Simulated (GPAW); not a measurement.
# H-GeGe-H chair monolayer: work function by functional and basis, part 2 of 2

Aim: the work function of both faces of H-GeGe-H chair monolayer, and its spread over functionals and bases. Where a layer proves gapped, the work function hangs on where the smearing puts the Fermi level, and the band edges take its place.

GPAW 26.7.0; GPAW, PAW setups; layer in a repeated cell with vacuum, relaxation of atoms and in-plane cell (the session's first sound run).

So far, upper work function (eV): step 3 (the slab's potential, PBE, GPAW) 4.44; step 4 (self-consistent run: xc = "vdW-DF2", GPAW, PAW setups, GPAW) 5.09; step 5 (OptPBE vdW: xc = "optPBE-vdW", GPAW, PAW setups, GPAW) 4.68; step 6 (self-consistent run: xc = "RPBE") 4.36; step 7 (self-consistent run: xc = "LDA") 4.65.

## 8. Self-consistent run: xc = "revPBE"

Level of this step: GPAW, PAW setups; slab in vacuum (GPAW).

The same geometry under revPBE, to see how far the functional moves the levels against the vacuum.

run.py reads:

```python
import json
import numpy as np
from ase import Atoms
from gpaw import GPAW, PW

slab = Atoms(
    ['H', 'Ge', 'Ge', 'H'],
    positions=[
        [2.03738, 1.17628, 7.00000],
        [2.03738, 1.17628, 8.56375],
        [0.00000, 2.35256, 9.29787],
        [0.00000, 2.35256, 10.86161]],
    cell=[[4.07475, -0.0, 0.0], [-2.03738, 3.52884, 0.0], [0.0, 0.0, 17.8616]],
    pbc=[True, True, False])

slab.calc = GPAW(mode=PW(500), xc='revPBE', kpts={'size': (9, 9, 1), 'gamma': True},
                 occupations={'name': 'fermi-dirac', 'width': 0.05}, nbands='200%',
                 convergence={'density': 1e-05}, maxiter=200,
                 poissonsolver={'dipolelayer': 'xy'},
                 symmetry={'tolerance': 1e-3}, txt='slab.txt')
result = {}
energy = slab.get_potential_energy()
fermi = slab.calc.get_fermi_level()
v = slab.calc.get_electrostatic_potential().mean((0, 1)) - fermi
n = slab.calc.get_pseudo_density().mean((0, 1))
L = slab.cell[2, 2]
z = np.arange(len(v)) * L / len(v)
low, high = slab.positions[:, 2].min(), slab.positions[:, 2].max()
below, above = np.interp([low - 4.8, high + 4.8], z, v)
slopes = [np.interp(x, z, np.gradient(v, z)) for x in (low - 4.8, high + 4.8)]
eps = np.array([[slab.calc.get_eigenvalues(k, s) for k in range(len(slab.calc.get_ibz_k_points()))]
                for s in range(slab.calc.get_number_of_spins())]) - fermi
top, bottom = eps[eps < 0].max(), eps[eps > 0].min()
dipole = slab.get_dipole_moment()[2]
print(f'energy {energy:.4f} eV, Fermi level {fermi:.4f} eV, dipole {dipole:.5f} e A')
print(f'potential 4.8 A off the faces, from the Fermi level: lower {below:.4f} eV, upper {above:.4f} eV')
print(f'slope of the potential there: lower {slopes[0]:.5f}, upper {slopes[1]:.5f} eV/A')
print(f'nearest levels on the mesh: {top:.4f} and {bottom:.4f} eV')
print('magnetic moment', round(slab.get_magnetic_moment(), 3))
result.update(energy=energy, fermi=fermi, dipole=dipole, below=below, above=above, slopes=slopes, edges=[top, bottom],
              z=z.tolist(), v=v.tolist(), n=n.tolist(), positions=slab.positions.tolist(),
              forces=slab.get_forces(apply_constraint=False).tolist(), moments=slab.get_magnetic_moments().tolist())
json.dump(result, open('result.json', 'w'))
```

Started as:

```console
$ OMP_NUM_THREADS=1 OPENBLAS_NUM_THREADS=1 python run.py
```

The program printed:

```text
energy -14.7264 eV, Fermi level -2.4052 eV, dipole 0.00125 e A
potential 4.8 A off the faces, from the Fermi level: lower 4.3506 eV, upper 4.3488 eV
slope of the potential there: lower -0.00027, upper 0.00027 eV/A
nearest levels on the mesh: -0.5611 and 0.5255 eV
magnetic moment 0.0
```

Run time: 16 s. Hardware: 1 thread of Arm Neoverse V2, shared host; peak memory 0.23 GiB.

Numbers from this step:

```yaml
dipole_along_the_normal: 0.001245 e·Å
levels_nearest_the_fermi_level_on_the_mesh: -0.5611, 0.5255 eV from the Fermi level
upper_work_function: 4.349 eV
lower_work_function: 4.351 eV
upper_ionisation_energy: 4.910 eV
```

The highest filled level lies 0.561 eV under the Fermi level, so the ionisation energy from the upper face is 4.349 + 0.561 = 4.910 eV, against 4.968 eV in the base run.

## 9. Real-space grid: mode = "fd"

A real-space grid is a second complete basis, so it checks the plane-wave result.

run.py, as its differences from that of step 8:

```diff
@@ -3,3 +3,3 @@
 from ase import Atoms
-from gpaw import GPAW, PW
+from gpaw import GPAW
 
@@ -15,3 +15,3 @@
 
-slab.calc = GPAW(mode=PW(500), xc='revPBE', kpts={'size': (9, 9, 1), 'gamma': True},
+slab.calc = GPAW(mode='fd', h=0.18, xc='PBE', kpts={'size': (9, 9, 1), 'gamma': True},
                  occupations={'name': 'fermi-dirac', 'width': 0.05}, nbands='200%',
```

The program printed:

```text
energy -15.3203 eV, Fermi level -4.4390 eV, dipole 0.00014 e A
potential 4.8 A off the faces, from the Fermi level: lower 4.4399 eV, upper 4.4382 eV
slope of the potential there: lower -0.00000, upper 0.00000 eV/A
nearest levels on the mesh: -0.5296 and 0.4941 eV
magnetic moment 0.0
```

Run time: 20 s. Hardware: 1 thread; peak memory 0.3 GiB.

Numbers from this step:

* dipole along the normal: 1.40e-4 e·Å
* levels nearest the Fermi level on the mesh: -0.5296, 0.4941 eV from the Fermi level
* upper work function: 4.438 eV
* lower work function: 4.440 eV
* upper ionisation energy: 4.968 eV

Electrostatic potential energy of an electron (without an applied field's), less the Fermi level, planar mean against z:

z (Å), electrostatic potential energy of an electron (without an applied field's), less the Fermi level, planar mean (eV) and a bar from the least value:
```
      0.0        4.4 ##############################
      0.5        4.4 ##############################
      1.0        4.4 ##############################
      1.5        4.4 ##############################
      2.0        4.4 ##############################
      2.5        4.4 ##############################
      3.0        4.4 ##############################
      3.5        4.4 ##############################
      4.0        4.4 ##############################
      4.5        4.4 ##############################
      5.0        4.4 ##############################
      5.5        4.4 ##############################
      6.0        4.3 ##############################
      6.5        3.8 #############################
      7.0        2.4 ##########################
      7.5        2.2 ##########################
      8.0       -2.5 ##################
      8.5      -12.0 ##
      9.0      -13.3 
      9.5       -9.7 ######
     10.0       -0.6 ######################
     10.5        2.5 ###########################
     11.0        2.7 ###########################
     11.5        4.0 #############################
     12.0        4.4 ##############################
     12.5        4.4 ##############################
     13.0        4.4 ##############################
     13.5        4.4 ##############################
     14.0        4.4 ##############################
     14.5        4.4 ##############################
     15.0        4.4 ##############################
     15.5        4.4 ##############################
     16.0        4.4 ##############################
     16.5        4.4 ##############################
     17.0        4.4 ##############################
     17.5        4.4 ##############################
```

The highest filled level lies 0.530 eV under the Fermi level, so the ionisation energy from the upper face is 4.438 + 0.530 = 4.968 eV, against 4.968 eV in the base run.

## 10. Atomic orbitals: mode = "lcao"

Atom-centred orbitals end a few angstrom from the surface, which tests how much the density's tail matters.

run.py, as its differences from that of step 9:

```diff
@@ -15,4 +15,4 @@
 
-slab.calc = GPAW(mode='fd', h=0.18, xc='PBE', kpts={'size': (9, 9, 1), 'gamma': True},
-                 occupations={'name': 'fermi-dirac', 'width': 0.05}, nbands='200%',
+slab.calc = GPAW(mode='lcao', basis='dzp', h=0.18, xc='PBE', kpts={'size': (9, 9, 1), 'gamma': True},
+                 occupations={'name': 'fermi-dirac', 'width': 0.05}, nbands='120%',
                  convergence={'density': 1e-05}, maxiter=200,
```

The program printed:

```text
energy -14.9172 eV, Fermi level -4.3076 eV, dipole 0.00014 e A
potential 4.8 A off the faces, from the Fermi level: lower 4.3085 eV, upper 4.3067 eV
slope of the potential there: lower -0.00000, upper -0.00000 eV/A
nearest levels on the mesh: -0.5513 and 0.5158 eV
magnetic moment 0.0
```

Elapsed: 17 s, on 1 thread; peak memory 0.24 GiB.

Numbers from this step:

- levels nearest the Fermi level on the mesh: -0.5513, 0.5158 eV from the Fermi level
- upper work function: 4.307 eV
- lower work function: 4.308 eV
- upper ionisation energy: 4.858 eV

The electrostatic potential energy of an electron (without an applied field's), less the Fermi level, planar mean by z:

z (Å), electrostatic potential energy of an electron (without an applied field's), less the Fermi level, planar mean (eV) and a bar from the least value:
```
      0.0        4.3 ##############################
      0.5        4.3 ##############################
      1.0        4.3 ##############################
      1.5        4.3 ##############################
      2.0        4.3 ##############################
      2.5        4.3 ##############################
      3.0        4.3 ##############################
      3.5        4.3 ##############################
      4.0        4.3 ##############################
      4.5        4.3 ##############################
      5.0        4.3 ##############################
      5.5        4.3 ##############################
      6.0        4.2 ##############################
      6.5        3.8 #############################
      7.0        2.4 ###########################
      7.5        2.3 ###########################
      8.0       -2.5 ##################
      8.5      -12.0 ##
      9.0      -13.4 
      9.5       -9.7 ######
     10.0       -0.5 ######################
     10.5        2.6 ###########################
     11.0        2.7 ###########################
     11.5        4.0 #############################
     12.0        4.3 ##############################
     12.5        4.3 ##############################
     13.0        4.3 ##############################
     13.5        4.3 ##############################
     14.0        4.3 ##############################
     14.5        4.3 ##############################
     15.0        4.3 ##############################
     15.5        4.3 ##############################
     16.0        4.3 ##############################
     16.5        4.3 ##############################
     17.0        4.3 ##############################
     17.5        4.3 ##############################
```

The highest filled level lies 0.551 eV under the Fermi level, so the ionisation energy from the upper face is 4.307 + 0.551 = 4.858 eV, against 4.968 eV in the base run.

## 11. All levels side by side

Times are for 1 thread of Arm Neoverse V2, shared host. Results by setting:

```csv
no.,run,upper ionisation energy (eV),time,memory (GiB)
1,pw,4.968,16 s,0.23
2,vdW DF2,5.352,47 s,0.5
3,optPBE vdW,5.180,26 s,0.5
4,RPBE,4.922,16 s,0.23
5,LDA,5.108,14 s,0.21
6,revPBE,4.910,16 s,0.23
7,fd,4.968,20 s,0.3
8,lcao,4.858,17 s,0.24
```

## 12. Side by side

Results and costs are gathered.

This step: comparison of work functions, dipole and cost (GPAW 26.7.0).

Ladder, by row:

```csv
step,code,"work function, upper (eV)","work function, lower (eV)",dipole (e Å),wall time (s),peak memory (GiB),threads
pw,GPAW,4.439,4.441,0.001249,16.06,0.23,1
vdW-DF2,GPAW,5.087,5.089,0.001245,47.42,0.5,1
optPBE-vdW,GPAW,4.675,4.677,0.001245,26.32,0.5,1
RPBE,GPAW,4.356,4.357,0.001244,16.3,0.23,1
LDA,GPAW,4.649,4.65,0.001262,14.41,0.21,1
revPBE,GPAW,4.349,4.351,0.001245,16.3,0.23,1
fd,GPAW,4.438,4.44,1.40e-4,19.79,0.3,1
lcao,GPAW,4.307,4.308,1.40e-4,16.62,0.24,1
```

## 13. What came out

| Quantity | Value |
| --- | --- |
| work function, both faces (Fermi level placed in the gap by the smearing) | 4.44 eV |
| ionisation energy from the upper face (highest filled level on the mesh) | 4.97 eV |
| electron affinity from the upper face (lowest empty Kohn-Sham level on the mesh) | 3.94 eV |
| dipole along the normal | 0.0012 e Å, near the numerical noise |

**Reading.** With plane waves and PBE the ionisation energy from the upper face is 4.97 eV and the Kohn-Sham electron affinity 3.94 eV. The levels nearest the Fermi level on the mesh lie 1.02 eV apart, so the slab is gapped there: the smearing puts the Fermi level inside the gap, and from either face the ionisation energy is the work function plus 0.53 eV. Both are Kohn-Sham levels on the mesh, and semilocal gaps are too small, so the affinity tends to come out too large and the ionisation energy too small. Work functions of a gapped slab move with the place of the Fermi level in the gap; over the runs without a planted fault the highest filled level on the mesh lies 4.86 (lcao) to 5.35 eV (vdW-DF2) under the upper vacuum level. The small printed dipole stands for a step of -16 meV from the lower to the upper face, and the probes find -1.8 meV; values this small are near the numerical noise of both. The layer's cell and atoms come from the relaxation; spin-orbit coupling and temperature are left out.

[Logs are printed without paths, hosts, clocks, repeated set-up lines and the standing remarks that a program may print on its own settings, such as how far it seeks lower states.]

[Hosts, paths, dates, database ids (printed as entryN), source tags and the programs' standing remarks are cut or masked in the printed files.]
